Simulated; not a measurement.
Computed results, one entry a study.

```
! title: Photoemission of Si(111) with OH
! method: DFT, PBE, plane-wave PAW, scalar-relativistic; PAW set soft_1 (and 1 further level or step)
! program: unnamed code
! settings of one run: cutoff 420 eV, 3×3×1 k-mesh, Fermi-Dirac occupations, smearing width 0.02 eV, photon energies (21.2, 60, 1486.7, 8047.8) eV, gaussian fwhm 0.1 eV, lorentzian fwhm at zero 0.05 eV, lorentzian slope 0.08 eV per eV, sample temperature 300 K, light linear, emission gaussian fwhm 0.3 eV, DOS method Gaussian, spectral half width 0.05 eV, supercell matrix ([2, 0, 0], [0, 2, 0], [0, 0, 1]), paw, dipole on, PAW set soft 1
! cost: 3 runs, 17 min in all on 4 threads of Intel Xeon at 2.50GHz (Skylake/Cascade Lake), shared host (the runs of this entry)
! notes: The program’s warnings: xc potential rough in thin density. The affinity uses the Kohn–Sham gap, which is too small, so the true affinity is lower and the true ionisation potential usually higher.
! ionisation potential: 4.29 eV (upper face; lower face 4.48 eV)
! electron affinity (Kohn–Sham): 3.36 eV (slab's lowest empty level against the upper vacuum)
CELL_PARAMETERS angstrom
7.67918 0.00000 0.00000
3.83959 6.65036 0.00000
0.00000 0.00000 24.63378
ATOMIC_POSITIONS crystal
H 0.05383 0.05020 0.71861
H 0.55383 0.05020 0.71861
H 0.05383 0.55020 0.71861
H 0.55383 0.55020 0.71861
O 0.98820 0.98745 0.69968
O 0.48820 0.98745 0.69968
O 0.98820 0.48745 0.69968
O 0.48820 0.48745 0.69968
Si 0.99789 0.99637 0.63135
Si 0.49789 0.99637 0.63135
Si 0.99789 0.49637 0.63135
Si 0.49789 0.49637 0.63135
Si 0.83165 0.33024 0.59943
Si 0.33165 0.33024 0.59943
Si 0.83165 0.83024 0.59943
Si 0.33165 0.83024 0.59943
Si 0.83368 0.33310 0.50342
Si 0.33368 0.33310 0.50342
Si 0.83368 0.83310 0.50342
Si 0.33368 0.83310 0.50342
Si 0.16699 0.16648 0.47105
Si 0.66699 0.16648 0.47105
Si 0.16699 0.66648 0.47105
Si 0.66699 0.66648 0.47105
Si 0.16667 0.16667 0.37525
Si 0.66667 0.16667 0.37525
Si 0.16667 0.66667 0.37525
Si 0.66667 0.66667 0.37525
Si 0.00000 0.00000 0.34343
Si 0.50000 0.00000 0.34343
Si 0.00000 0.50000 0.34343
Si 0.50000 0.50000 0.34343
H 0.00000 0.00000 0.28416
H 0.50000 0.00000 0.28416
H 0.00000 0.50000 0.28416
H 0.50000 0.50000 0.28416
```

[Logs are printed without paths, hosts, clocks, repeated set-up lines and the standing remarks that a program may print on its own settings, such as how far it seeks lower states.]

[Hosts, paths, dates, database ids (printed as entryN), source tags and the programs' standing remarks are cut or masked in the printed files.]

[Maps of the electrostatic potential energy from the program leave out the sawtooth potential of an applied field or a dipole correction, so their vacuum need not be flat; work functions include it.]
